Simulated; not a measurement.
# 1T-SiTe2 monolayer in a perpendicular field, part 2 of 2

Aim: how the 1T-SiTe2 monolayer screens a field along its normal, and what the field does to its bands. A positive field points along +c.

Plane-wave DFT, PBE-D3(BJ), built-in PAW.

So far. Step 2 (Relaxing the slab): The lattice constant a goes from 3.423 to 3.752 Å.

### 3. Atoms held, field 0

A sawtooth potential applies the field, turning back in the middle of the vacuum. With the dipole correction the typed value is the field outside the slab. The induced dipole is small, so the SCF threshold is tight.

The cell differs from the one that the last finished run ended in (c 36.421 → 21.248 Å).

input.yaml

```yaml
crystal:
  lattice:
    - [3.7521699537, 0.0, 0.0]
    - [-1.8760849769, 3.2494744992, 0.0]
    - [0.0, 0.0, 21.2481471383]
  atoms:
    - { symbol: Te, position: [0.6666666667, 0.3333333333, 0.423566344] }
    - { symbol: Si, position: [0.0, 0.0, 0.5] }
    - { symbol: Te, position: [0.3333333333, 0.6666666667, 0.576433656] }
kpoints:
  mp_grid: { grid: [18, 18, 1] }
  band_path:
    path: [[0, 0, 0], [0.5, 0, 0], [0.33333333, 0.33333333, 0], [0, 0, 0]]
    npoints: 16
hamiltonian:
  xc: pbe
  dispersion: d3bj
scf:
  occupations: { method: fermi_dirac, width: 0.02585 }
  convergence: { dr2_threshold: 1.0e-10 }
efield:
  axis: 3
  dipole_correction: true
  ramp_position: 0.97
  ramp_width: 0.06
  amplitude: 0
output:
  dos: { projected: true, e_range: [-6, 5] }
  write_potential: true
  write_density: true
  volumetric_format: npy
  elf: true
```

Command:

```console
$ dft run input.yaml --threads 2 --pin off --max-ram 3072MiB --backend cpu --events-out ev --progress --plain --runs-dir out
```

Numbers of over 12 decimals in the logs are rounded to 6 here.

The log of the run:

```text
[...]
Crystal: 3 atoms, lattice volume = 259.070 Å³
Basis set: ecut = 420 eV, 5111 PW (Γ)
Bands: 22, of which v1, the nominal top of the filled ones, is band 18 counted from 1 (17 counted from 0)
Symmetry: 6 space group operations
k-points: 37 of 324 (time reversal used)
[...]
SCF iter   1: F=—  HF=-14596.501602 eV  |F-HF|=—  |Δ(HF+E_count)|=         —  Δρ=1.31e-3  dr2=8.66e-3  ethr=1.77e-3  p=0.000 e·Å  D=2.66e-14 V/Å  ΔV_dip=-0.00 eV  dr2_dipole=1.39e-9  V_vac-E_F(+/−)=4.56/4.56 eV  ⟨swp⟩=10.1  Hψ=5048  notcnv=0
efield: sawtooth ramp at fractional position 0.9700 (set: `efield.ramp_position`, or a place that a band, a saddle search or an elastic batch's reference lends), width 0.0600; the density the first Hamiltonian is built on has a dipole p = 0.000 e·Å; the dipole correction subtracts the counter field D = 2.66e-14 V/Å, which shifts the + side's vacuum level by -0.00 eV against the − side's; the planar-averaged density in the ramp window peaks in size at 4.8e-6 e/Å³
[...]
SCF iter   2: F=—  HF=-14596.503373 eV  |F-HF|=—  |Δ(HF+E_count)|=   1.77e-3  Δρ=7.65e-4  dr2=6.62e-3  ethr=2.40e-5  p=0.000 e·Å  D=4.77e-5 V/Å  ΔV_dip=-0.00 eV  dr2_dipole=1.70e-8  V_vac-E_F(+/−)=4.86/4.86 eV  ⟨swp⟩=3.3  Hψ=2120  notcnv=0
[...]
SCF iter   8: F=-14596.501967 eV  HF=-14596.501967 eV  |F-HF|=3.27e-11  |Δ(HF+E_count)|=  6.26e-10  Δρ=1.52e-7  dr2=7.04e-11  ethr=1.00e-12  p=-0.000 e·Å  D=-3.81e-7 V/Å  ΔV_dip=0.00 eV  dr2_dipole=8.15e-12  V_vac-E_F(+/−)=4.78/4.78 eV  ⟨swp⟩=5.5  Hψ=3193  notcnv=0
SCF 1 converged in 8 iterations: F = -14596.501967 eV  dr2 = 7.04e-11
[...]
NSCF: frozen V_eff on 49 k-points
efield: sawtooth ramp at fractional position 0.9700 (kept from the solve that this one continues, or follows in the run), width 0.0600; the density the first Hamiltonian is built on has a dipole p = -0.000 e·Å; the dipole correction subtracts the counter field D = -3.81e-7 V/Å, which shifts the + side's vacuum level by +0.00 eV against the − side's; the planar-averaged density in the ramp window peaks in size at 5.3e-6 e/Å³
[...]
SCF converged after 8 iterations
Free energy (F): -14596.501967 eV
[...]
Internal energy: -14596.499244 eV  (E = F + TS)
E sigma→0 (E₀):  -14596.500605 eV
Entropy (-TS):   -0.002724 eV (-0.908 meV/atom)
Fermi energy:    -0.470790 eV
Dipole field:    D = 0.000003 V/Å  (p = 0.000004 e·Å, saw-weighted, corrected)
Work function:   Φ+ = 4.7803 eV   Φ− = 4.7804 eV
Levels:          The Fermi level and band energies are counted from a zero that moves with the ramp; work functions are not
[...]
--- Band table (eV; the first three rows and the last of 37) ---
  k-point 0: bands = [... 14 lower, -0.9948, -0.9948, -0.4012, -0.4012, 0.9918, 2.7231, 2.8521, 2.8521]
  k-point 1: bands = [... 14 lower, -1.5033, -1.1946, -0.6162, -0.2961, 1.3033, 2.6842, 2.9008, 3.0276]
  k-point 2: bands = [... 14 lower, -2.3741, -1.5677, -1.2091, -0.2033, 1.6112, 2.5106, 3.0598, 3.5648]
  k-point 36: bands = [... 14 lower, -5.0303, -4.8828, -1.9583, -1.9583, 0.1208, 3.5543, 3.5543, 4.1069]
```

The job ended after 15 s (2 threads of Intel Xeon Platinum 8488C (Sapphire Rapids), shared host; peak memory 0.62 GiB).

Numbers from this step:

```yaml
energy_at_zero_smearing: -14596.5006 eV
work_function_upper_face: 4.780 eV
dipole_along_the_normal: 4.28e-6 e·Å
```

Running mean over a fixed 2.5 Å (it still follows the layers) of the planar mean; the ramp of the sawtooth is left out. Table of electron's electrostatic potential energy less the Fermi level by z:

```csv
z (Å),electron's electrostatic potential energy less the Fermi level (eV)
3.0,4.78
3.5,4.78
4.0,4.78
4.5,4.78
5.0,4.78
5.5,4.76
6.0,4.71
6.5,4.52
7.0,3.72
7.5,2.40
8.0,1.46
8.5,-0.0981
9.0,-1.85
9.5,-3.56
10.0,-4.44
10.5,-5.31
11.0,-4.90
11.5,-4.06
12.0,-2.78
12.5,-0.954
13.0,0.771
13.5,1.94
14.0,3.03
14.5,4.25
15.0,4.65
15.5,4.75
16.0,4.77
16.5,4.78
17.0,4.78
17.5,4.78
18.0,4.78
```

The density of states has structure finer than the step of the table below, so its rows give means over 0.25 eV, whole bins alone (the curve runs from -6 to 1.99 eV). Peaks (eV: height): -3.240: 4.39, -2.000: 3.51, -1.840: 3.81, -1.700: 3.05, -1.510: 6.56, -1.370: 4.81, -0.870: 4.14.

The density of states by energy, zero at the Fermi level; means over each step:

energy (eV), density of states (states/eV a cell) and a bar:
```
    -5.75       0.00 
    -5.50       0.44 ####
    -5.25       1.26 ###########
    -5.00       1.84 ################
    -4.75       1.00 #########
    -4.50       0.98 #########
    -4.25       1.14 ##########
    -4.00       1.38 ############
    -3.75       1.67 ###############
    -3.50       1.79 ################
    -3.25       2.93 #########################
    -3.00       2.22 ###################
    -2.75       1.59 ##############
    -2.50       1.18 ##########
    -2.25       1.08 #########
    -2.00       2.41 #####################
    -1.75       2.49 ######################
    -1.50       3.44 ##############################
    -1.25       2.50 ######################
    -1.00       2.01 ##################
    -0.75       2.32 ####################
    -0.50       1.70 ###############
    -0.25       1.50 #############
     0.00       1.41 ############
     0.25       1.01 #########
     0.50       0.77 #######
     0.75       1.71 ###############
     1.00       0.98 #########
     1.25       0.77 #######
     1.50       0.66 ######
     1.75       0.70 ######
```

Projected DOS per atom over height of the atomic layer and energy from the Fermi level. Layers: Te Si Te from below.

Ten even steps from '_' (0.00 states/eV) to '@' (1.55 states/eV), each cell a mean:
```
......
......
......
--::--
......
--..--
==..==
**__**
++..++
@@::@@
##::##
--::--
::::::
======
**==**
------
--::--
::::::
::::::
------
......
______
```
Columns: height of the atomic layer (Å) from 9 to 12.2; rows upwards: energy from the Fermi level (eV) from -5.96 to 1.96.

The electronic bands at the labelled points (eV, zero at the Fermi level):

```csv
point,band 15,band 16,band 17,band 18,band 19,band 20,band 21,band 22
Γ,-0.52,-0.52,0.07,0.07,1.46,3.19,3.32,3.32
halfway,-2.61,-2.02,-1.52,0.00,0.88,3.56,4.19,4.22
M,-3.04,-2.76,-1.55,-0.52,-0.45,2.86,3.62,4.25
halfway,-3.98,-3.29,-1.51,-1.42,0.64,3.56,3.68,4.66
K,-4.56,-4.41,-1.49,-1.49,0.59,4.03,4.03,4.58
halfway,-3.74,-2.12,-1.45,-0.87,1.68,3.14,4.42,4.55
Γ,-0.52,-0.52,0.07,0.07,1.46,3.19,3.32,3.32
```

The electronic bands as a text plot (rows in eV, shown from -8.0 to 3.3 only):

```
    3.1 |*******        *********            ********************
    2.6 |
    2.1 |   ***                                          ******
    1.7 |***   **                                  ******      **
    1.2 |        **                            ****
    0.7 |          **             *************
    0.3 |**********  ***        **                           ****
   -0.2 | **       ********** **                         *******
   -0.7 |******           *******               **********     **
   -1.2 |  *****     *****       **  ***  ******      *      **
   -1.6 |   *  ******     *******************      *** ***  *
   -2.1 |*************                       ****** ***   *******
   -2.6 |      *   *  *********                  ***     *
   -3.0 |       *   ***************             *      ***
   -3.5 |        **              * ***       ***    ***
   -4.0 |          *              *** **  ************
   -4.5 |           **               ********    ***
   -4.9 |             ***            ***  *******
   -5.4 |                ************
   -5.9 |
   -6.3 |************                               *************
   -6.8 |            ***                         ***
   -7.3 |               **                      *
   -7.8 |                 ***********        ***
         Γ                   M           K                      Γ
```

ELF in the ca plane at fractional y = 0.000, with atoms of Si within 0.2 Å of it. It is the smooth field of the valence electrons, not physical close to the nuclei.

Ten even steps from '0' (0.00) to '9' (0.72), each cell a mean:
```
00000000000000000001258555774100000000000000
00000000000000001223469978985432100000000000
00000000000000024677788888887776531000000000
00000000000000247998777544677789853100000000
00000000000001258998776422577789974100000000
00000000000000258998777423677789963100000000
00000000000000135788788766787788642000000000
00000000000000012345679988986554310000000000
00000000000000000112369756884211000000000000
00000000000000000000257465573100000000000000
```
Columns run along c (16.0 Å, from fractional 0.09 to 0.84 of the cell), rows up along a (3.8 Å). Atoms in or near the plane, at fractional coordinates: Si at (0.50, 0.00).

Electrostatic potential energy in the ca plane at fractional y = 0.000, with atoms of Si within 0.2 Å of it. With pseudopotentials it is smooth inside the atoms' cores, unlike the true potential.

Values in eV, 6 rows by 16 columns, each cell a mean:
```
  4   4   4   4   4   4   3   0 -19 -19   0   3   4   4   4   4
  4   4   4   4   4   4   2  -1  -5  -5  -1   2   4   4   4   4
  4   4   4   4   4   4  -1  -8   0   0  -8  -1   4   4   4   4
  4   4   4   4   4   4   0  -6   0   0  -6   0   4   4   4   4
  4   4   4   4   4   4   2   0 -10 -10   0   2   4   4   4   4
  4   4   4   4   4   4   3   0 -20 -20   0   3   4   4   4   4
```
Columns run along c (16.0 Å, from fractional 0.09 to 0.84 of the cell; values clipped at the 3rd and 97th percentile), rows up along a (3.8 Å). Atoms in or near the plane, at fractional coordinates: Si at (0.50, 0.00).

Valence density in the ca plane at fractional y = 0.000, with atoms of Si within 0.2 Å of it. It is the smooth field of the valence electrons, not physical close to the nuclei.

Values in e/Å³, 6 rows by 16 columns, each cell a mean:
```
0.00 0.00 0.00 0.00 0.00 0.01 0.04 0.15 0.30 0.30 0.15 0.04 0.01 0.00 0.00 0.00
0.00 0.00 0.00 0.00 0.00 0.01 0.10 0.24 0.29 0.29 0.24 0.10 0.01 0.00 0.00 0.00
0.00 0.00 0.00 0.00 0.00 0.02 0.18 0.37 0.19 0.19 0.37 0.18 0.02 0.00 0.00 0.00
0.00 0.00 0.00 0.00 0.00 0.02 0.16 0.34 0.21 0.21 0.34 0.16 0.02 0.00 0.00 0.00
0.00 0.00 0.00 0.00 0.00 0.01 0.08 0.20 0.32 0.32 0.20 0.08 0.01 0.00 0.00 0.00
0.00 0.00 0.00 0.00 0.00 0.01 0.03 0.14 0.26 0.26 0.14 0.03 0.01 0.00 0.00 0.00
```
Columns run along c (16.0 Å, from fractional 0.09 to 0.84 of the cell), rows up along a (3.8 Å). Atoms in or near the plane, at fractional coordinates: Si at (0.50, 0.00).

The work function of the upper face is 4.78 eV.

### 4. Single point, field 0.1 V/Å

Edit input.yaml of step 3 so:

```diff
@@ -25,5 +25,4 @@
   ramp_width: 0.06
-  amplitude: 0
+  amplitude: 0.1
 output:
-  dos: { projected: true, e_range: [-6, 5] }
   write_potential: true
@@ -31,2 +30 @@
   volumetric_format: npy
-  elf: true
```

The log of the run:

```text
[...]
Crystal: 3 atoms, lattice volume = 259.070 Å³
Basis set: ecut = 420 eV, 5111 PW (Γ)
Bands: 22, of which v1, the nominal top of the filled ones, is band 18 counted from 1 (17 counted from 0)
Symmetry: 6 space group operations
k-points: 37 of 324 (time reversal used)
[...]
--- Band table (eV; the first three rows and the last of 37) ---
  k-point 0: bands = [... 14 lower, -0.9955, -0.9955, -0.4018, -0.4018, 0.9907, 2.7207, 2.8516, 2.8516]
  k-point 1: bands = [... 14 lower, -1.5039, -1.1952, -0.6168, -0.2967, 1.3021, 2.6826, 2.9002, 3.0235]
  k-point 2: bands = [... 14 lower, -2.3745, -1.5684, -1.2097, -0.2039, 1.6103, 2.5073, 3.0592, 3.5377]
  k-point 36: bands = [... 14 lower, -5.0306, -4.8834, -1.9640, -1.9537, 0.1202, 3.5494, 3.5577, 4.1061]
[key lines of the parts left out:]
SCF converged after 10 iterations
Free energy (F): -14596.503977 eV
Fermi energy:    -0.471377 eV
Dipole field:    D = 0.028072 V/Å  (p = 0.040191 e·Å, saw-weighted, corrected)
```

Run time: 15 s. Hardware: 2 threads; peak memory 0.6 GiB; 30 s of CPU time.

The dipole is 0.0402 e·Å.

### 5. Single point, field -0.1 V/Å

Edit input.yaml of step 4 so:

```diff
@@ -25,3 +25,3 @@
   ramp_width: 0.06
-  amplitude: 0.1
+  amplitude: -0.1
 output:
```

The log of the run:

```text
[...]
Crystal: 3 atoms, lattice volume = 259.070 Å³
Basis set: ecut = 420 eV, 5111 PW (Γ)
Bands: 22, of which v1, the nominal top of the filled ones, is band 18 counted from 1 (17 counted from 0)
Symmetry: 6 space group operations
k-points: 37 of 324 (time reversal used)
[...]
--- Band table (eV; the first three rows and the last of 37) ---
  k-point 0: bands = [... 14 lower, -0.9955, -0.9955, -0.4018, -0.4018, 0.9907, 2.7207, 2.8516, 2.8516]
  k-point 1: bands = [... 14 lower, -1.5039, -1.1952, -0.6168, -0.2967, 1.3021, 2.6826, 2.9002, 3.0235]
  k-point 2: bands = [... 14 lower, -2.3745, -1.5684, -1.2097, -0.2039, 1.6103, 2.5073, 3.0592, 3.5377]
  k-point 36: bands = [... 14 lower, -5.0306, -4.8834, -1.9640, -1.9537, 0.1202, 3.5494, 3.5577, 4.1061]
[key lines of the parts left out:]
SCF converged after 10 iterations
Free energy (F): -14596.503977 eV
Fermi energy:    -0.471377 eV
Dipole field:    D = -0.028072 V/Å  (p = -0.040191 e·Å, saw-weighted, corrected)
```

It took 16 s on 2 threads; peak memory 0.6 GiB; 31 s of CPU time.

The dipole is -0.0402 e·Å.

### 6. Response, atoms held

This step: plane-wave DFT, PBE-D3(BJ), built-in PAW; response to a field along the normal, atoms held.

The dipoles give the slope, and the difference of two potentials shows where the field is screened.

Numbers from this step:

* equivalent conductor thickness p/(ε₀AE): 5.965 Å
* distance between the outer atoms: 3.248 Å

Table of dipole of the cell by applied field:

```csv
applied field (V/Å),dipole of the cell (e·Å)
-0.1000,-0.0402
0.0000,4.3e-6
0.1000,0.0402
```

Local field over the applied field, running mean. From the potentials at -0.1 and 0.1 V/Å; running mean over 2.5 Å. Local field over applied field against z:

```csv
z (Å),local field over applied field
4.13,0.999
4.43,0.997
4.87,0.993
5.16,0.988
5.61,0.971
5.90,0.949
6.20,0.914
6.64,0.826
6.94,0.742
7.23,0.645
7.67,0.490
7.97,0.385
8.41,0.236
8.71,0.152
9.00,0.0897
9.44,0.0448
9.74,0.0335
10.03,0.0240
10.48,0.0136
10.77,0.0136
11.21,0.0240
11.51,0.0335
11.80,0.0448
12.25,0.0897
12.54,0.152
12.84,0.236
13.28,0.385
13.58,0.490
14.02,0.645
14.31,0.742
14.61,0.826
15.05,0.914
15.35,0.949
15.64,0.971
16.08,0.988
16.38,0.993
16.82,0.997
17.12,0.999
```

Electrons, planar mean, per unit field. Induced electron density against z:

```csv
z (Å),induced electron density (e/Å³ per V/Å)
4.13,5.5e-6
4.43,1.1e-5
4.87,2.9e-5
5.16,5.5e-5
5.61,1.4e-4
5.90,2.5e-4
6.20,4.4e-4
6.64,9.7e-4
6.94,0.00158
7.23,0.00238
7.67,0.00342
7.97,0.00320
8.41,0.00127
8.71,8.4e-4
9.00,7.2e-4
9.44,4.9e-4
9.74,5.8e-5
10.03,-8.7e-4
10.48,-5.5e-4
10.77,5.5e-4
11.21,8.7e-4
11.51,-5.8e-5
11.80,-4.9e-4
12.25,-7.2e-4
12.54,-8.4e-4
12.84,-0.00127
13.28,-0.00320
13.58,-0.00342
14.02,-0.00238
14.31,-0.00158
14.61,-9.7e-4
15.05,-4.4e-4
15.35,-2.5e-4
15.64,-1.4e-4
16.08,-5.5e-5
16.38,-2.9e-5
16.82,-1.1e-5
17.12,-5.5e-6
```

By hand: between -0.1 and 0.1 V/Å the dipole changes by 0.08038 e·Å, a slope of 0.4019 e·Å²/V. A perfect conductor of thickness t has p = ε₀AEt, so t = 180.95 × 0.4019 / 12.193 = 5.96 Å (e/ε₀ = 180.95 V·Å, A in Å²).

The induced dipole is that of a conductor 5.96 Å thick.

### 7. Summary of results

```json
{
  "gap without field": "none",
  "work function, upper face": "4.78 eV",
  "equivalent conductor thickness, atoms held": "5.96 Å"
}
```

The induced dipole equals that of a perfect conductor 5.96 Å thick, while the outer atoms lie 3.25 Å apart. There is no gap over 0.03 eV, with or without the field. Spin-orbit coupling is left out, which matters for the bands of elements this heavy.

[Logs are printed without paths, hosts, clocks, repeated set-up lines and the standing remarks that a program may print on its own settings, such as how far it seeks lower states.]

[Hosts, paths, dates, database ids (printed as entryN), source tags and the programs' standing remarks are cut or masked in the printed files.]

[Maps of the electrostatic potential energy from the program leave out the sawtooth potential of an applied field or a dipole correction, so their vacuum need not be flat; planar profiles and work functions include it.]

[The density of states shown here was stored with 400 of the rows of the run's finer table, so its peaks can read low, often by over a quarter, or be missed, and its means over a window can be off by a tenth or more.]
